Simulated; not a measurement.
## MoS2 monolayer (1T) under uniaxial strain along a, the zigzag direction, with the width clamped

Aim: how do the optical modes of MoS2 monolayer (1T) shift and split under this strain?

Calculated with an electronic-structure code; DFT PBEsol, scalar-relativistic, plane waves, PAW; PAW set soft_1.

### Step 1. The starting structure

The cell holds 3 atoms: 1 Mo and 2 S. Its edges and angles: a = 3.170 Å, b = 3.170 Å, c = 29.504 Å, α = 90.0°, β = 90.0°, γ = 120.0°. Vacuum lies along c. The height across the vacuum is the one that the program set for its solve, not the one typed.

### Step 2. A rough relaxation first

The start is far from rest, so a relaxation with loose tolerances brings it close first. The program lengthens the typed cell of 20.0 Å along the normal to 29.5 Å, as its cut-off of the electrostatics needs, and moves no atom.

input.yaml

```yaml
crystal:
  lattice:
    - [3.17, 0.0, 0.0]
    - [-1.585, 2.7453, 0.0]
    - [0.0, 0.0, 20.0]
  atoms:
    - { symbol: Mo, position: [0.0, 0.0, 0.5] }
    - { symbol: S, position: [0.333333, 0.666667, 0.5713] }
    - { symbol: S, position: [0.666667, 0.333333, 0.4287] }
  periodic: [true, true, false]
kpoints:
  mp_grid: { grid: [9, 9, 1] }
hamiltonian:
  xc: pbesol
  pseudopotentials: { kind: paw, paw: { folder: soft_1 }, xc_functional: pbe }
scf:
  occupations: { method: gaussian, width: 0.1 }
output:
  forces: true
  stress: true
  eigenvalues: true
relax:
  adjacent_minimum: "off"
  f_tol: 0.05
  max_steps: 80
  cell: { stress_2d_tol: 0.02 }
```

The run is started by

```
$ dft run input.yaml --threads 4 --pin off --max-ram 16384MiB --backend cpu --events-out ev --progress --plain --runs-dir out
```

Numbers of over 12 decimals in the logs are rounded to 6 here.

The log of the run:

```text
[...]
F+E_penalty+E_count = -6669.32910748 eV   max|allowed force component| = 3.177e-3 eV/Å   (the final SCF, on the basis selected at the relaxed cell)
  cell:  # Å, volume = 248.1972 Å³
    - [3.116683, 0.0, 0]
    - [-1.558342, 2.699127, 0]
    - [0, 0, 29.504]
  atoms:
    - { symbol: Mo, position: [0, 0, 0.338937] }
    - { symbol: S, position: [0.333333, 0.666667, 0.393233] }
    - { symbol: S, position: [0.666667, 0.333333, 0.284641] }
[key lines of the parts left out:]
SCF converged after 6 iterations
Free energy (F): -6669.329107 eV
Fermi energy:    -5.167228 eV
P = ½ c Tr σ = -0.0080 N/m
```

The job ended after 6.5 s (4 threads of Arm Neoverse V2, shared host; peak memory 0.51 GiB).

Relaxation path:

| step | energy less that of the first step (eV) | largest force component (eV/Å) | volume (Å³) |
| --- | --- | --- | --- |
| 1 | 0.0000 | 2.6057 | 256.76 |
| 2 | -0.3754 | 0.2210 | 250.66 |
| 3 | -0.3797 | 0.0364 | 248.96 |
| 4 | -0.3799 | 0.0030 | 248.20 |
| 5* | -0.3796 | 0.0032 | 248.20 |

Relaxation steps marked * repeat the geometry before them on a plane-wave basis chosen anew for their cell, so energy and pressure can jump there.

The run keeps the 12 symmetry operations that it works with, so distortions that break them were not tested.

| cell as run | before | after | change |
| --- | --- | --- | --- |
| a (Å) | 3.170 | 3.117 | -1.7 % |
| b (Å) | 3.170 | 3.117 | -1.7 % |

The atoms that moved most (Å, along periodic axes as changes of fractional coordinates times the final cell, across vacuum about the mean position):

| atom | dx | dy | dz | length |
| --- | --- | --- | --- | --- |
| S3 | 0.000 | 0.000 | -0.176 | 0.176 |
| S2 | 0.000 | 0.000 | 0.176 | 0.176 |

Final coordinates:

```
Mo S
1.0
     3.11668    0.00000    0.00000
    -1.55834    2.69913    0.00000
     0.00000    0.00000   29.50400
Mo S
1 2
Direct
  0.00000 0.00000 0.33894
  0.33333 0.66667 0.39323
  0.66667 0.33333 0.28464
```

Numbers from this step:

```yaml
gap_on_the_k_mesh: 0 eV
area_per_atom: 2.804 Å²
```

The relaxation ends with a largest force component of 0.0032 eV/Å.

### Step 3. Bringing the structure to rest

Harmonic phonons are second derivatives at a point where the forces vanish, and they are wanted at zero stress, so atoms and cell are relaxed first.

input.yaml

```yaml
crystal:
  lattice:
    - [3.1166831615, 0.0, 0.0]
    - [-1.5583415807, 2.6991267934, 0.0]
    - [0.0, 0.0, 29.504]
  atoms:
    - { symbol: Mo, position: [0.0, 0.0, 0.3389370933] }
    - { symbol: S, position: [0.3333333333, 0.6666666667, 0.3932328887] }
    - { symbol: S, position: [0.6666666667, 0.3333333333, 0.2846412978] }
  periodic: [true, true, false]
kpoints:
  mp_grid: { grid: [15, 15, 1] }
hamiltonian:
  xc: pbesol
  pseudopotentials: { kind: paw, paw: { folder: soft_1 }, xc_functional: pbe }
scf:
  occupations: { method: gaussian, width: 0.1 }
output:
  forces: true
  stress: true
  eigenvalues: true
  write_density: true
  write_potential: true
  elf: true
  volumetric_format: npy
relax:
  adjacent_minimum: "off"
  f_tol: 0.005
  max_steps: 80
  cell: { stress_2d_tol: 0.02 }
```

The log of the run:

```text
[...]
Crystal: 3 atoms, lattice volume = 248.197 Å³
Basis set: ecut = 420 eV, 4803 PW (Γ), exchange–correlation on 48×48×400 points (8 copies of the dense FFT grid, shifted against one another)
Bands: 17, of which v1, the nominal top of the filled ones, is band 13 counted from 1 (12 counted from 0)
Symmetry: 12 space group operations
[...]
k-points: 27 of 225
[...]
SCF iter   1: F=—  HF=-6670.810395 eV  |F-HF|=—  |Δ(HF+E_count)|=         —  Δρ=4.09e-2  dr2=6.64e0  ethr=3.10e-3  ⟨swp⟩=17.1  Hψ=5139  notcnv=0
[...]
SCF iter  10: F=-6669.323740 eV  HF=-6669.323740 eV  |F-HF|=2.22e-10  |Δ(HF+E_count)|=   1.79e-9  Δρ=3.66e-8  dr2=3.06e-12  ethr=1.00e-12  ⟨swp⟩=10.1  Hψ=3477  notcnv=0
SCF 1 converged in 10 iterations: F = -6669.323740 eV  dr2 = 3.06e-12
[...]
relax step   1: F+E_penalty+E_count = -6669.32374038 eV  Δ(F+E_penalty+E_count) = +0.000e0 eV  max|allowed force component| = 3.002e-2 eV/Å  Δτ_max = 0.0000 Å  P = -0.023 N/m  Ω = 248.197 Å³  fix = [c, alpha, beta]  reactions: c -0.000 N/m  (10 SCF iters, dr2 threshold 1.00e-7 eV, accepted)
Crystal: 3 atoms, lattice volume = 247.725 Å³
[...]
SCF iter   4: F=-6669.323903 eV  HF=-6669.323903 eV  |F-HF|=3.01e-8  |Δ(HF+E_count)|=   2.68e-9  Δρ=2.42e-6  dr2=9.96e-9  ethr=2.17e-10  ⟨swp⟩=18.6  Hψ=6168  notcnv=0
SCF 2 converged in 4 iterations: F = -6669.323903 eV  dr2 = 9.96e-9
relax step   2: F+E_penalty+E_count = -6669.32390286 eV  Δ(F+E_penalty+E_count) = -1.625e-4 eV  max|allowed force component| = 3.109e-3 eV/Å  Δτ_max = 0.0038 Å  P = -0.056 N/m  Ω = 247.725 Å³  energy of the carried Pulay correction = +1.949e-5 eV  fix = [c, alpha, beta]  reactions: c -0.000 N/m  (4 SCF iters, dr2 threshold 5.63e-8 eV, accepted)
Crystal: 3 atoms, lattice volume = 247.480 Å³
[...]
SCF iter   4: F=-6669.323926 eV  HF=-6669.323926 eV  |F-HF|=5.36e-9  |Δ(HF+E_count)|=   1.39e-8  Δρ=1.04e-6  dr2=3.70e-9  ethr=1.72e-11  ⟨swp⟩=16.2  Hψ=5795  notcnv=0
SCF 3 converged in 4 iterations: F = -6669.323926 eV  dr2 = 3.70e-9
relax step   3: F+E_penalty+E_count = -6669.32392610 eV  Δ(F+E_penalty+E_count) = -2.324e-5 eV  max|allowed force component| = 1.166e-3 eV/Å  Δτ_max = 0.0007 Å  P = -0.007 N/m  Ω = 247.480 Å³  energy of the carried Pulay correction = +2.961e-5 eV  fix = [c, alpha, beta]  reactions: c -0.000 N/m  (4 SCF iters, dr2 threshold 4.47e-9 eV, accepted)
[...]
SCF iter   6: F=-6669.323893 eV  HF=-6669.323893 eV  |F-HF|=2.27e-11  |Δ(HF+E_count)|=  2.39e-10  Δρ=1.62e-8  dr2=6.53e-13  ethr=1.00e-12  ⟨swp⟩=16.0  Hψ=3925  notcnv=0
SCF 4 converged in 6 iterations: F = -6669.323893 eV  dr2 = 6.53e-13
relax step   4: F+E_penalty+E_count = -6669.32389264 eV  Δ(F+E_penalty+E_count) = +3.346e-5 eV  max|allowed force component| = 1.144e-3 eV/Å  Δτ_max = 0.0000 Å  P = -0.007 N/m  Ω = 247.480 Å³  fix = [c, alpha, beta]  reactions: c -0.000 N/m  stress off target by 7.22e-3 N/m on what of the cell is left free  SCF on the basis re-selected at this cell (its energy is not comparable with the rows above)  (6 SCF iters)
[...]
SCF converged after 6 iterations
Free energy (F): -6669.323893 eV
[...]
Internal energy: -6669.315261 eV  (E = F + TS)
E sigma→0 (E₀):  -6669.319577 eV
Entropy (-TS):   -0.008631 eV (-2.877 meV/atom)
Fermi energy:    -5.084607 eV
[...]
--- Forces (eV/Å), atoms counted from 1 ---
  atom   1  Mo     0.00000000     0.00000000     0.00000000
  atom   2  S      0.00000000     0.00000000    -0.00114423
  atom   3  S      0.00000000    -0.00000000     0.00114423
  max |Σ_I F_I| component: 4.63e-18 eV/Å
--- 2D stress c σ (N/m, compression-positive) ---
       -0.007223      -0.000000       0.000000
       -0.000000      -0.007223      -0.000000
        0.000000      -0.000000      -0.000000
  P = ½ c Tr σ = -0.0072 N/m
--- Band table (eV; the first three rows and the last of 27) ---
  k-point 0: bands = [... 9 lower, -8.2946, -6.3327, -5.9749, -5.9749, -5.0739, -5.0739, -1.7868, -1.7868]
  k-point 1: bands = [... 9 lower, -7.9688, -6.4916, -6.2367, -6.2219, -4.9896, -4.8320, -2.0527, -1.8291]
  k-point 2: bands = [... 9 lower, -7.7775, -7.2310, -6.6420, -6.2979, -4.8720, -4.4816, -2.5312, -1.8995]
  k-point 26: bands = [... 9 lower, -9.0611, -9.0611, -9.0380, -4.6928, -4.6928, -4.0368, -1.7798, -1.7798]
--- Relaxed structure (3 steps of the walk, 3 accepted, 1 SCFs on fresh bases) ---
[...]
cell:  # Å, volume = 247.4798 Å³
    - [3.112176, -2.882581979540107e-11, 0]
    - [-1.556088, 2.695223, 0]
    - [0, 0, 29.504]
  atoms:
    - { symbol: Mo, position: [0, 0, 0.338937] }
    - { symbol: S, position: [0.333333, 0.666667, 0.393388] }
    - { symbol: S, position: [0.666667, 0.333333, 0.284486] }
```

It took 9.8 s on 4 threads; peak memory 0.58 GiB; 36 s of CPU time.

The steps of the relaxation:

| step | energy less that of the first step (eV) | largest force component (eV/Å) | volume (Å³) |
| --- | --- | --- | --- |
| 1 | 0.0000 | 0.0300 | 248.20 |
| 2 | -0.0002 | 0.0031 | 247.72 |
| 3 | -0.0002 | 0.0012 | 247.48 |
| 4* | -0.0002 | 0.0011 | 247.48 |

Relaxation steps marked * repeat the geometry before them on a plane-wave basis chosen anew for their cell, so energy and pressure can jump there.

The run keeps the 12 symmetry operations that it works with, so distortions that break them were not tested.

| cell as run | before | after | change |
| --- | --- | --- | --- |
| a (Å) | 3.117 | 3.112 | -0.1 % |
| b (Å) | 3.117 | 3.112 | -0.1 % |

The relaxed structure:

```xyz
3
Lattice="3.1122 0.0000 0.0000 -1.5561 2.6952 0.0000 0.0000 0.0000 29.5040" Properties=species:S:1:pos:R:3
Mo    0.0000    0.0000   10.0000
S     0.0000    1.7968   11.6065
S     1.5561    0.8984    8.3935
```

Numbers from this step:

```yaml
area_per_atom: 2.796 Å²
```

Valence density in the ac plane at fractional y = 0.333, with atoms of S within 0.2 Å of it. It is the smooth field of the valence electrons, not physical close to the nuclei.

Ten even steps from '0' (0.00 × 1e-1 e/Å³) to '9' (8.42 × 1e-1 e/Å³), each cell a mean:
```
0000000000000000
0000000000000000
0000000000000000
0000000000000000
0000000000000000
0000000000000000
0000000000000000
0000000000000000
0000000000000000
0000000000000000
0000000000000000
0000000000000000
0000000000000000
0111110000000000
4677654211101123
5799864322212234
5444445799889986
3111124799889985
0000000000000000
0000000000000000
0000000000000000
0000000000000000
0000000000000000
0000000000000000
```
Columns run along a (3.1 Å), rows up along c (29.5 Å). Atoms in or near the plane, at fractional coordinates: S at (0.67, 0.28).

ELF in the ac plane at fractional y = 0.333, with atoms of S within 0.2 Å of it. It is the smooth field of the valence electrons, not physical close to the nuclei.

Ten even steps from '_' (0.00) to '@' (0.84), each cell a mean:
```
________________________________
________________________________
________________________________
________________________________
________________________________
________________________________
________________________________
________________________________
________________________________
________________________________
________________________________
________________________________
________________________________
==++****++==--..____________..::
##%%@@@@@@%%**==::..______..--**
------------::::::::::::::::::::
++--::::--==**####**++++**####**
##==....--**@@@@@@##****##@@@@@@
..________..--==**########**++--
________________________________
________________________________
________________________________
________________________________
________________________________
```
Columns run along a (3.1 Å), rows up along c (29.5 Å). Atoms in or near the plane, at fractional coordinates: S at (0.67, 0.28).

Electrostatic potential energy in the ac plane at fractional y = 0.333, with atoms of S within 0.2 Å of it. With pseudopotentials it is smooth inside the atoms' cores, unlike the true potential.

Ten even steps from '_' (-18 eV) to '@' (0 eV), each cell a mean:
```
@@@@@@@@@@@@@@@@@@@@@@@@@@@@@@@@
@@@@@@@@@@@@@@@@@@@@@@@@@@@@@@@@
@@@@@@@@@@@@@@@@@@@@@@@@@@@@@@@@
@@@@@@@@@@@@@@@@@@@@@@@@@@@@@@@@
@@@@@@@@@@@@@@@@@@@@@@@@@@@@@@@@
@@@@@@@@@@@@@@@@@@@@@@@@@@@@@@@@
@@@@@@@@@@@@@@@@@@@@@@@@@@@@@@@@
@@@@@@@@@@@@@@@@@@@@@@@@@@@@@@@@
@@@@@@@@@@@@@@@@@@@@@@@@@@@@@@@@
@@@@@@@@@@@@@@@@@@@@@@@@@@@@@@@@
@@@@@@@@@@@@@@@@@@@@@@@@@@@@@@@@
@@@@@@@@@@@@@@@@@@@@@@@@@@@@@@@@
@@@@@@@@@@@@@@@@@@@@@@@@@@@@@@@@
@@%%%%%%%%@@@@@@@@@@@@@@@@@@@@@@
++==--::--++**##%%%%%%%%%%%%####
::________..==++**##########**==
==============::............::--
##%%%%%%%%##++::..__________..--
@@@@@@@@@@@@@@@@@@@@@@@@@@@@@@@@
@@@@@@@@@@@@@@@@@@@@@@@@@@@@@@@@
@@@@@@@@@@@@@@@@@@@@@@@@@@@@@@@@
@@@@@@@@@@@@@@@@@@@@@@@@@@@@@@@@
@@@@@@@@@@@@@@@@@@@@@@@@@@@@@@@@
@@@@@@@@@@@@@@@@@@@@@@@@@@@@@@@@
```
Columns run along a (3.1 Å; values clipped at the 3rd and 97th percentile), rows up along c (29.5 Å). Atoms in or near the plane, at fractional coordinates: S at (0.67, 0.28).

### Step 4. Tight relaxation

Phonons need small forces and stress, so the relaxation is finished with tight tolerances on 15×15×1 k points.

input.yaml, the sections that differ from step 3:

```yaml
crystal:
  lattice:
    - [3.1121757654, 0.0, 0.0]
    - [-1.5560878827, 2.6952232739, 0.0]
    - [0.0, 0.0, 29.504]
  atoms:
    - { symbol: Mo, position: [0.0, 0.0, 0.3389370933] }
    - { symbol: S, position: [0.3333333333, 0.6666666667, 0.3933877148] }
    - { symbol: S, position: [0.6666666667, 0.3333333333, 0.2844864717] }
  periodic: [true, true, false]
scf:
  occupations: { method: methfessel_paxton, width: 0.2 }
relax:
  adjacent_minimum: "off"
  f_tol: 0.001
  max_steps: 60
  cell: { stress_2d_tol: 0.002 }
# kpoints, hamiltonian, output: as in step 3
```

The log of the run:

```text
[...]
Crystal: 3 atoms, lattice volume = 247.480 Å³
Basis set: ecut = 420 eV, 4803 PW (Γ), exchange–correlation on 48×48×400 points (8 copies of the dense FFT grid, shifted against one another)
Bands: 17, of which v1, the nominal top of the filled ones, is band 13 counted from 1 (12 counted from 0)
Symmetry: 12 space group operations
[...]
k-points: 27 of 225
[...]
k-point 26: bands = [... 9 lower, -9.0607, -9.0607, -9.0377, -4.6921, -4.6921, -4.0368, -1.7786, -1.7786]
--- Relaxed structure (2 steps of the walk, 2 accepted, 1 SCFs on fresh bases) ---
[...]
cell:  # Å, volume = 247.4581 Å³
    - [3.112040, 0.0, 0]
    - [-1.556020, 2.695105, 0]
    - [0, 0, 29.504]
  atoms:
    - { symbol: Mo, position: [0, 0.0, 0.338937] }
    - { symbol: S, position: [0.333333, 0.666667, 0.393383] }
    - { symbol: S, position: [0.666667, 0.333333, 0.284492] }
[key lines of the parts left out:]
SCF converged after 10 iterations
Free energy (F): -6669.320290 eV
Fermi energy:    -5.077092 eV
P = ½ c Tr σ = 0.0014 N/m
```

Wall time 7 s (4 threads); peak memory 0.56 GiB.

Little changed from the start: no atom moved by 0.005 Å and no cell edge by 0.1 %.

Electrostatic potential energy in the ac plane at fractional y = 0.000, with atoms of Mo within 0.2 Å of it. With pseudopotentials it is smooth inside the atoms' cores, unlike the true potential.

Ten even steps from '_' (-23 eV) to '@' (0 eV), each cell a mean:
```
@@@@@@@@@@@@@@@@@@@@@@@@@@@@@@@@
@@@@@@@@@@@@@@@@@@@@@@@@@@@@@@@@
@@@@@@@@@@@@@@@@@@@@@@@@@@@@@@@@
@@@@@@@@@@@@@@@@@@@@@@@@@@@@@@@@
@@@@@@@@@@@@@@@@@@@@@@@@@@@@@@@@
@@@@@@@@@@@@@@@@@@@@@@@@@@@@@@@@
@@@@@@@@@@@@@@@@@@@@@@@@@@@@@@@@
@@@@@@@@@@@@@@@@@@@@@@@@@@@@@@@@
@@@@@@@@@@@@@@@@@@@@@@@@@@@@@@@@
@@@@@@@@@@@@@@@@@@@@@@@@@@@@@@@@
@@@@@@@@@@@@@@@@@@@@@@@@@@@@@@@@
@@@@@@@@@@@@@@@@@@@@@@@@@@@@@@@@
@@@@@@@@@@@@@@@@@@@@@@@@@@@@@@@@
@@@@@@@@@@@@@@@@@@@@@@@@@@@@@@@@
##########**++++==++++**########
________..::++######++::..______
::::::--==++**********++==--::::
@@@@@@%%%%####******####%%%%@@@@
@@@@@@@@@@@@@@@@@@@@@@@@@@@@@@@@
@@@@@@@@@@@@@@@@@@@@@@@@@@@@@@@@
@@@@@@@@@@@@@@@@@@@@@@@@@@@@@@@@
@@@@@@@@@@@@@@@@@@@@@@@@@@@@@@@@
@@@@@@@@@@@@@@@@@@@@@@@@@@@@@@@@
@@@@@@@@@@@@@@@@@@@@@@@@@@@@@@@@
```
Columns run along a (3.1 Å; values clipped at the 3rd and 97th percentile), rows up along c (29.5 Å). Atoms in or near the plane, at fractional coordinates: Mo at (0.00, 0.34).

Valence density in the ac plane at fractional y = 0.000, with atoms of Mo within 0.2 Å of it. It is the smooth field of the valence electrons, not physical close to the nuclei.

Ten steps, logarithmic in the rise over the least value, from '0' (0.0 e/Å³) to '9' (5.1 e/Å³), each cell a mean:
```
0000000000000000
0000000000000000
0000000000000000
0000000000000000
0000000000000000
0000000000000000
0000000000000000
0000000000000000
0000000000000000
0000000000000000
0000000000000000
0000000000000000
0000000000000000
0001112222211100
3333444555444333
9998654444456899
8876544444445678
2222334444433222
0000000000000000
0000000000000000
0000000000000000
0000000000000000
0000000000000000
0000000000000000
```
Columns run along a (3.1 Å), rows up along c (29.5 Å). Atoms in or near the plane, at fractional coordinates: Mo at (0.00, 0.34).

ELF in the ac plane at fractional y = 0.000, with atoms of Mo within 0.2 Å of it. It is the smooth field of the valence electrons, not physical close to the nuclei.

Values, 24 rows by 16 columns, each cell a mean:
```
0.00 0.00 0.00 0.00 0.00 0.00 0.00 0.00 0.00 0.00 0.00 0.00 0.00 0.00 0.00 0.00
0.00 0.00 0.00 0.00 0.00 0.00 0.00 0.00 0.00 0.00 0.00 0.00 0.00 0.00 0.00 0.00
0.00 0.00 0.00 0.00 0.00 0.00 0.00 0.00 0.00 0.00 0.00 0.00 0.00 0.00 0.00 0.00
0.00 0.00 0.00 0.00 0.00 0.00 0.00 0.00 0.00 0.00 0.00 0.00 0.00 0.00 0.00 0.00
0.00 0.00 0.00 0.00 0.00 0.00 0.00 0.00 0.00 0.00 0.00 0.00 0.00 0.00 0.00 0.00
0.00 0.00 0.00 0.00 0.00 0.00 0.00 0.00 0.00 0.00 0.00 0.00 0.00 0.00 0.00 0.00
0.00 0.00 0.00 0.00 0.00 0.00 0.00 0.00 0.00 0.00 0.00 0.00 0.00 0.00 0.00 0.00
0.00 0.00 0.00 0.00 0.00 0.00 0.00 0.00 0.00 0.00 0.00 0.00 0.00 0.00 0.00 0.00
0.00 0.00 0.00 0.00 0.00 0.00 0.00 0.00 0.00 0.00 0.00 0.00 0.00 0.00 0.00 0.00
0.00 0.00 0.00 0.00 0.00 0.00 0.00 0.00 0.00 0.00 0.00 0.00 0.00 0.00 0.00 0.00
0.00 0.00 0.00 0.00 0.00 0.00 0.00 0.00 0.00 0.00 0.00 0.00 0.00 0.00 0.00 0.00
0.00 0.00 0.00 0.00 0.00 0.00 0.00 0.00 0.00 0.00 0.00 0.00 0.00 0.00 0.00 0.00
0.00 0.00 0.00 0.00 0.01 0.02 0.03 0.04 0.04 0.04 0.03 0.02 0.01 0.00 0.00 0.00
0.02 0.02 0.04 0.08 0.19 0.33 0.46 0.54 0.56 0.54 0.46 0.33 0.19 0.08 0.04 0.02
0.15 0.16 0.21 0.32 0.49 0.65 0.73 0.76 0.77 0.76 0.73 0.65 0.50 0.32 0.21 0.16
0.51 0.57 0.61 0.56 0.41 0.26 0.27 0.36 0.41 0.36 0.27 0.26 0.41 0.56 0.61 0.57
0.42 0.42 0.41 0.39 0.38 0.41 0.50 0.57 0.60 0.57 0.50 0.41 0.38 0.39 0.41 0.42
0.07 0.09 0.14 0.25 0.43 0.61 0.71 0.76 0.77 0.76 0.71 0.60 0.43 0.25 0.13 0.09
0.00 0.01 0.01 0.02 0.06 0.12 0.20 0.26 0.28 0.26 0.20 0.12 0.06 0.02 0.01 0.01
0.00 0.00 0.00 0.00 0.00 0.00 0.00 0.01 0.01 0.01 0.00 0.00 0.00 0.00 0.00 0.00
0.00 0.00 0.00 0.00 0.00 0.00 0.00 0.00 0.00 0.00 0.00 0.00 0.00 0.00 0.00 0.00
0.00 0.00 0.00 0.00 0.00 0.00 0.00 0.00 0.00 0.00 0.00 0.00 0.00 0.00 0.00 0.00
0.00 0.00 0.00 0.00 0.00 0.00 0.00 0.00 0.00 0.00 0.00 0.00 0.00 0.00 0.00 0.00
0.00 0.00 0.00 0.00 0.00 0.00 0.00 0.00 0.00 0.00 0.00 0.00 0.00 0.00 0.00 0.00
```
Columns run along a (3.1 Å), rows up along c (29.5 Å). Atoms in or near the plane, at fractional coordinates: Mo at (0.00, 0.34).

The largest force component left is 0.63 meV/Å, within the tolerances set.

(Continued in part 2 of 2.)

[Logs are printed without paths, hosts, clocks, repeated set-up lines and the standing remarks that a program may print on its own settings, such as how far it seeks lower states.]

[Hosts, paths, dates, database ids (printed as entryN), source tags and the programs' standing remarks are cut or masked in the printed files.]
